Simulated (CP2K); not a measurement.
# Near-edge X-ray absorption of isocyanic acid by TDDFT, part 2 of 2

Wanted: line positions and strengths at the O K and C K edges of isocyanic acid.

CP2K 2026.2; core excitations of isocyanic acid by linear-response TDDFT with core-valence separation.

So far. Step 2 (Relaxing the start structure): The optimisation converged. Bond lengths (Å): N1–C2 1.224, C2–O3 1.182, N–H 1.015. Step 4 (GW2X correction, O K edge): Against PBEh(45%) in aug-cc-pVTZ, the leading line moves by +3.05 eV, to 532.30 eV.

## Step 6: GW2X correction, C K edge

Level of this step: core excitations by linear-response TDDFT with core-valence separation, all-electron GAPW, PBEh(45%), GW2X correction of the core level (CP2K).

Changed: GW2X switched on. The orbitals of the earlier run with this functional and basis are copied in, so most of the SCF is skipped.

Input file run.inp:

```
&GLOBAL
  PROJECT mol
  RUN_TYPE ENERGY
  PRINT_LEVEL LOW
  PREFERRED_DIAG_LIBRARY SCALAPACK
&END GLOBAL
&FORCE_EVAL
  &DFT
    BASIS_SET_FILE_NAME EMSL_BASIS_SETS
    POTENTIAL_FILE_NAME POTENTIAL
    AUTO_BASIS RI_XAS MEDIUM
    CHARGE 0
    &MGRID
      CUTOFF 300
      REL_CUTOFF 50
      NGRIDS 5
    &END MGRID
    &QS
      METHOD GAPW
    &END QS
    &POISSON
      PERIODIC NONE
      PSOLVER WAVELET
    &END POISSON
    &SCF
      SCF_GUESS RESTART
      EPS_SCF 1.0E-07
      MAX_SCF 60
    &END SCF
    &XC
      &XC_FUNCTIONAL
        &HYB_GGA_XC_PBEH
          _BETA 0.45
        &END HYB_GGA_XC_PBEH
      &END XC_FUNCTIONAL
      &HF
        FRACTION 0.45
        &MEMORY
          MAX_MEMORY 3000
        &END MEMORY
      &END HF
    &END XC
    &XAS_TDP
      &DONOR_STATES
        DEFINE_EXCITED BY_INDEX
        ATOM_LIST 2
        STATE_TYPES 1s
        N_SEARCH 3
        LOCALIZE
      &END DONOR_STATES
      TAMM_DANCOFF T
      N_EXCITED 30
      GRID C 150 200
      &KERNEL
        RI_REGION 3
        &XC_FUNCTIONAL
          &HYB_GGA_XC_PBEH
            _BETA 0.45
          &END HYB_GGA_XC_PBEH
        &END XC_FUNCTIONAL
        &EXACT_EXCHANGE
          FRACTION 0.45
        &END EXACT_EXCHANGE
      &END KERNEL
      &GW2X
      &END GW2X
    &END XAS_TDP
    &LOCALIZE
    &END LOCALIZE
  &END DFT
  &SUBSYS
    &CELL
      ABC 11 11 11
      PERIODIC NONE
    &END CELL
    &TOPOLOGY
      &CENTER_COORDINATES
      &END CENTER_COORDINATES
    &END TOPOLOGY
    &COORD
      N    -0.713606    0.319928    0.010295
      C     0.458872    0.018278   -0.173171
      O     1.595827   -0.139792   -0.453342
      H    -1.341092   -0.198414    0.616218
    &END COORD
    &KIND N
      BASIS_SET aug-cc-pVTZ
      POTENTIAL ALL
    &END KIND
    &KIND C
      BASIS_SET aug-cc-pVTZ
      POTENTIAL ALL
    &END KIND
    &KIND O
      BASIS_SET aug-cc-pVTZ
      POTENTIAL ALL
    &END KIND
    &KIND H
      BASIS_SET aug-cc-pVTZ
      POTENTIAL ALL
    &END KIND
  &END SUBSYS
&END FORCE_EVAL
```

Command:

```sh
OMP_NUM_THREADS=2 cp2k.psmp -i run.inp -o run.out
```

Numbers of over 12 decimals in the logs are rounded to 6 here.

Log:

```text
 [... SCF ...]
 Total energy:                                              -168.558050
 [...]
  # Start of calculations for donor state of type 1s for atom   2 of kind C
    The following localized MO(s) have been associated with the donor state(s)
    based on the overlap with the components of a minimal STO basis:
                                             Spin   MO index     overlap(sum)
                                                1          3          1.01085
[...]
3                        0.007931
      Final GW2X shift for this donor MO (eV):   5.967973
    Calculations done:
    First singlet XAS excitation energy (eV):                289.664117
    Ionization potentials for XPS (GW2X):                    296.138049
  !===========================================================================!
  !     End of TDDFPT driven X-rays absorption spectroscopy calculations      !
  !===========================================================================!
 ENERGY| Total FORCE_EVAL ( QS ) energy [hartree]           -167.818474
```

It took 22 s on 2 threads of Arm Neoverse V1, shared host; peak memory 1.7 GiB; 35 s of CPU time.

The closing ENERGY line (-167.818 Ha) differs from the SCF total energy (-168.558 Ha); it is printed after the GW2X step and isn't used here.

Against PBEh(45%) in aug-cc-pVTZ, the leading line moves by +5.96 eV, to 289.66 eV.

```csv
atom,GW2X shift (eV),core ionisation energy (eV),leading line (eV),term value (eV)
C2,5.97,296.14,289.66,6.48
```

## Step 7: Another functional, O K edge

Changed: functional from PBEh(45%) to PBEh(60%).

Input file run.inp:

```
&GLOBAL
  PROJECT mol
  RUN_TYPE ENERGY
  PRINT_LEVEL LOW
  PREFERRED_DIAG_LIBRARY SCALAPACK
&END GLOBAL
&FORCE_EVAL
  &DFT
    BASIS_SET_FILE_NAME EMSL_BASIS_SETS
    POTENTIAL_FILE_NAME POTENTIAL
    AUTO_BASIS RI_XAS MEDIUM
    CHARGE 0
    &MGRID
      CUTOFF 300
      REL_CUTOFF 50
      NGRIDS 5
    &END MGRID
    &QS
      METHOD GAPW
    &END QS
    &POISSON
      PERIODIC NONE
      PSOLVER WAVELET
    &END POISSON
    &SCF
      SCF_GUESS ATOMIC
      EPS_SCF 1.0E-07
      MAX_SCF 60
    &END SCF
    &XC
      &XC_FUNCTIONAL
        &HYB_GGA_XC_PBEH
          _BETA 0.60
        &END HYB_GGA_XC_PBEH
      &END XC_FUNCTIONAL
      &HF
        FRACTION 0.6
        &MEMORY
          MAX_MEMORY 3000
        &END MEMORY
      &END HF
    &END XC
    &XAS_TDP
      &DONOR_STATES
        DEFINE_EXCITED BY_INDEX
        ATOM_LIST 3
        STATE_TYPES 1s
        N_SEARCH 3
        LOCALIZE
      &END DONOR_STATES
      TAMM_DANCOFF T
      N_EXCITED 30
      GRID O 150 200
      &KERNEL
        RI_REGION 3
        &XC_FUNCTIONAL
          &HYB_GGA_XC_PBEH
            _BETA 0.60
          &END HYB_GGA_XC_PBEH
        &END XC_FUNCTIONAL
        &EXACT_EXCHANGE
          FRACTION 0.6
        &END EXACT_EXCHANGE
      &END KERNEL
    &END XAS_TDP
    &LOCALIZE
    &END LOCALIZE
  &END DFT
  &SUBSYS
    &CELL
      ABC 11 11 11
      PERIODIC NONE
    &END CELL
    &TOPOLOGY
      &CENTER_COORDINATES
      &END CENTER_COORDINATES
    &END TOPOLOGY
    &COORD
      N    -0.713606    0.319928    0.010295
      C     0.458872    0.018278   -0.173171
      O     1.595827   -0.139792   -0.453342
      H    -1.341092   -0.198414    0.616218
    &END COORD
    &KIND N
      BASIS_SET aug-cc-pVTZ
      POTENTIAL ALL
    &END KIND
    &KIND C
      BASIS_SET aug-cc-pVTZ
      POTENTIAL ALL
    &END KIND
    &KIND O
      BASIS_SET aug-cc-pVTZ
      POTENTIAL ALL
    &END KIND
    &KIND H
      BASIS_SET aug-cc-pVTZ
      POTENTIAL ALL
    &END KIND
  &END SUBSYS
&END FORCE_EVAL
```

Log:

```text
 [... SCF ...]
 Total energy:                                              -168.556887
 [...]
  # Start of calculations for donor state of type 1s for atom   3 of kind O
    The following localized MO(s) have been associated with the donor state(s)
    based on the overlap with the components of a minimal STO basis:
                                             Spin   MO index     overlap(sum)
                                                1          1          1.00003
    The next best overlap for spin 1 is 0.00000 for MO with index    1
    Mulliken population analysis retricted to the associated MO(s) yields:
                                                  Spin  MO index     charge
                                                     1         1      1.001
    Calculations done:
    First singlet XAS excitation energy (eV):                535.145254
  !===========================================================================!
  !     End of TDDFPT driven X-rays absorption spectroscopy calculations      !
  !===========================================================================!
 ENERGY| Total FORCE_EVAL ( QS ) energy [hartree]           -168.556887
```

Run time: 47 s. Hardware: 2 threads; peak memory 1.6 GiB; 81 s of CPU time.

Against PBEh(45%) in aug-cc-pVTZ, the leading line moves by +5.89 eV, to 535.14 eV; the strength of O3's goes from 0.0363 to 0.0419. The next line of O3 over the strength cut lies 1.81 eV higher, against 1.65.

## Step 8: Another functional, C K edge

Changed: functional from PBEh(45%) to PBE.

Input file run.inp:

```
&GLOBAL
  PROJECT mol
  RUN_TYPE ENERGY
  PRINT_LEVEL LOW
  PREFERRED_DIAG_LIBRARY SCALAPACK
&END GLOBAL
&FORCE_EVAL
  &DFT
    BASIS_SET_FILE_NAME EMSL_BASIS_SETS
    POTENTIAL_FILE_NAME POTENTIAL
    AUTO_BASIS RI_XAS MEDIUM
    CHARGE 0
    &MGRID
      CUTOFF 300
      REL_CUTOFF 50
      NGRIDS 5
    &END MGRID
    &QS
      METHOD GAPW
    &END QS
    &POISSON
      PERIODIC NONE
      PSOLVER WAVELET
    &END POISSON
    &SCF
      SCF_GUESS ATOMIC
      EPS_SCF 1.0E-07
      MAX_SCF 60
    &END SCF
    &XC
      &XC_FUNCTIONAL
        &PBE
        &END PBE
      &END XC_FUNCTIONAL
    &END XC
    &XAS_TDP
      &DONOR_STATES
        DEFINE_EXCITED BY_INDEX
        ATOM_LIST 2
        STATE_TYPES 1s
        N_SEARCH 3
        LOCALIZE
      &END DONOR_STATES
      TAMM_DANCOFF T
      N_EXCITED 30
      GRID C 150 200
      &KERNEL
        RI_REGION 3
        &XC_FUNCTIONAL
          &PBE
          &END PBE
        &END XC_FUNCTIONAL
      &END KERNEL
    &END XAS_TDP
    &LOCALIZE
    &END LOCALIZE
  &END DFT
  &SUBSYS
    &CELL
      ABC 11 11 11
      PERIODIC NONE
    &END CELL
    &TOPOLOGY
      &CENTER_COORDINATES
      &END CENTER_COORDINATES
    &END TOPOLOGY
    &COORD
      N    -0.713606    0.319928    0.010295
      C     0.458872    0.018278   -0.173171
      O     1.595827   -0.139792   -0.453342
      H    -1.341092   -0.198414    0.616218
    &END COORD
    &KIND N
      BASIS_SET aug-cc-pVTZ
      POTENTIAL ALL
    &END KIND
    &KIND C
      BASIS_SET aug-cc-pVTZ
      POTENTIAL ALL
    &END KIND
    &KIND O
      BASIS_SET aug-cc-pVTZ
      POTENTIAL ALL
    &END KIND
    &KIND H
      BASIS_SET aug-cc-pVTZ
      POTENTIAL ALL
    &END KIND
  &END SUBSYS
&END FORCE_EVAL
```

Log:

```text
 [... SCF ...]
 Total energy:                                              -168.572999
 [...]
  # Start of calculations for donor state of type 1s for atom   2 of kind C
    The following localized MO(s) have been associated with the donor state(s)
    based on the overlap with the components of a minimal STO basis:
                                             Spin   MO index     overlap(sum)
                                                1          3          1.01997
    The next best overlap for spin 1 is 0.00000 for MO with index    1
    Mulliken population analysis retricted to the associated MO(s) yields:
                                                  Spin  MO index     charge
                                                     1         3      1.023
    Calculations done:
    First singlet XAS excitation energy (eV):                271.933528
  !===========================================================================!
  !     End of TDDFPT driven X-rays absorption spectroscopy calculations      !
  !===========================================================================!
 ENERGY| Total FORCE_EVAL ( QS ) energy [hartree]           -168.572999
```

It took 24 s on 2 threads; peak memory 1 GiB.

Against PBEh(45%) in aug-cc-pVTZ, the leading line moves by -11.65 eV, to 272.05 eV; the strength of C2's goes from 0.0791 to 0.0388. The next line of C2 over the strength cut lies 1.38 eV higher, against 1.32.

## Step 9: Another basis, O K edge

Changed: basis from aug-cc-pVTZ to 6-311G**.

Input file run.inp:

```
&GLOBAL
  PROJECT mol
  RUN_TYPE ENERGY
  PRINT_LEVEL LOW
  PREFERRED_DIAG_LIBRARY SCALAPACK
&END GLOBAL
&FORCE_EVAL
  &DFT
    BASIS_SET_FILE_NAME EMSL_BASIS_SETS
    POTENTIAL_FILE_NAME POTENTIAL
    AUTO_BASIS RI_XAS MEDIUM
    CHARGE 0
    &MGRID
      CUTOFF 300
      REL_CUTOFF 50
      NGRIDS 5
    &END MGRID
    &QS
      METHOD GAPW
    &END QS
    &POISSON
      PERIODIC NONE
      PSOLVER WAVELET
    &END POISSON
    &SCF
      SCF_GUESS ATOMIC
      EPS_SCF 1.0E-07
      MAX_SCF 60
    &END SCF
    &XC
      &XC_FUNCTIONAL
        &HYB_GGA_XC_PBEH
          _BETA 0.45
        &END HYB_GGA_XC_PBEH
      &END XC_FUNCTIONAL
      &HF
        FRACTION 0.45
        &MEMORY
          MAX_MEMORY 3000
        &END MEMORY
      &END HF
    &END XC
    &XAS_TDP
      &DONOR_STATES
        DEFINE_EXCITED BY_INDEX
        ATOM_LIST 3
        STATE_TYPES 1s
        N_SEARCH 3
        LOCALIZE
      &END DONOR_STATES
      TAMM_DANCOFF T
      N_EXCITED 30
      GRID O 150 200
      &KERNEL
        RI_REGION 3
        &XC_FUNCTIONAL
          &HYB_GGA_XC_PBEH
            _BETA 0.45
          &END HYB_GGA_XC_PBEH
        &END XC_FUNCTIONAL
        &EXACT_EXCHANGE
          FRACTION 0.45
        &END EXACT_EXCHANGE
      &END KERNEL
    &END XAS_TDP
    &LOCALIZE
    &END LOCALIZE
  &END DFT
  &SUBSYS
    &CELL
      ABC 11 11 11
      PERIODIC NONE
    &END CELL
    &TOPOLOGY
      &CENTER_COORDINATES
      &END CENTER_COORDINATES
    &END TOPOLOGY
    &COORD
      N    -0.713606    0.319928    0.010295
      C     0.458872    0.018278   -0.173171
      O     1.595827   -0.139792   -0.453342
      H    -1.341092   -0.198414    0.616218
    &END COORD
    &KIND N
      BASIS_SET 6-311G**
      POTENTIAL ALL
    &END KIND
    &KIND C
      BASIS_SET 6-311G**
      POTENTIAL ALL
    &END KIND
    &KIND O
      BASIS_SET 6-311G**
      POTENTIAL ALL
    &END KIND
    &KIND H
      BASIS_SET 6-311G**
      POTENTIAL ALL
    &END KIND
  &END SUBSYS
&END FORCE_EVAL
```

Log:

```text
 [... SCF ...]
 Total energy:                                              -168.535768
 [...]
  # Start of calculations for donor state of type 1s for atom   3 of kind O
    The following localized MO(s) have been associated with the donor state(s)
    based on the overlap with the components of a minimal STO basis:
                                             Spin   MO index     overlap(sum)
                                                1          1          0.99913
    The next best overlap for spin 1 is 0.00000 for MO with index    1
    Mulliken population analysis retricted to the associated MO(s) yields:
                                                  Spin  MO index     charge
                                                     1         1      1.000
    Calculations done:
    First singlet XAS excitation energy (eV):                529.083628
  !===========================================================================!
  !     End of TDDFPT driven X-rays absorption spectroscopy calculations      !
  !===========================================================================!
 ENERGY| Total FORCE_EVAL ( QS ) energy [hartree]           -168.535768
```

Elapsed: 19 s, on 2 threads; peak memory 0.97 GiB; 30 s of CPU time.

Against PBEh(45%) in aug-cc-pVTZ, the leading line moves by -0.17 eV, to 529.08 eV. The next line of O3 over the strength cut lies 1.72 eV higher, against 1.65.

```csv
atom,energy (eV),states,"strength, one atom"
O3 (bonded to C),529.08,1,0.0367
,530.80,1,0.0325
,532.62,1,0.0173
,535.67,1,0.0073
```

## Step 10: The O K edge level by level

```csv
level,exact exchange (%),O3 (eV)
PBEh(45%),45,529.25
PBEh(60%),60,535.14
PBEh(45%) + GW2X,45,532.30
```

Leading lines.

## Step 11: The C K edge level by level

```csv
level,exact exchange (%),C2 (eV)
PBE,0,272.05
PBEh(45%),45,283.70
PBEh(45%) + GW2X,45,289.66
```

Leading lines.

## Step 12: What came out

```
O 1s ionisation energy, PBEh(45%) + GW2X  : O3 537.49 eV
C 1s ionisation energy, PBEh(45%) + GW2X  : C2 296.14 eV
O K edge, leading lines, PBEh(45%) + GW2X : O3 532.30 eV
C K edge, leading lines, PBEh(45%) + GW2X : C2 289.66 eV
```

In words: At the O K edge the leading line of O3 moves from 529.2 eV (PBEh(45%)) to 535.1 eV (PBEh(60%)); with GW2X it lies at 532.3 eV (PBEh(45%)). At the C K edge the leading line of C2 moves from 272.1 eV (PBE) to 283.7 eV (PBEh(45%)); with GW2X it lies at 289.7 eV (PBEh(45%)). Lines are vertical, at one geometry, with no vibrational structure. GW2X ionisation energies and lines can be off by 1 to 2 eV either way, and a good line position may hide errors that cancel. These values hold no scalar relativity, about 0.4 eV for O 1s. Rydberg lines, and the discretised continuum above threshold, depend on the basis and the box.

[Banner, clock and machine lines of the logs are left out without a mark of their own.]

[Logs are printed without paths, hosts, clocks, repeated set-up lines and the standing remarks that a program may print on its own settings, such as how far it seeks lower states.]

[Hosts, paths, dates, database ids (printed as entryN), source tags and the programs' standing remarks are cut or masked in the printed files.]
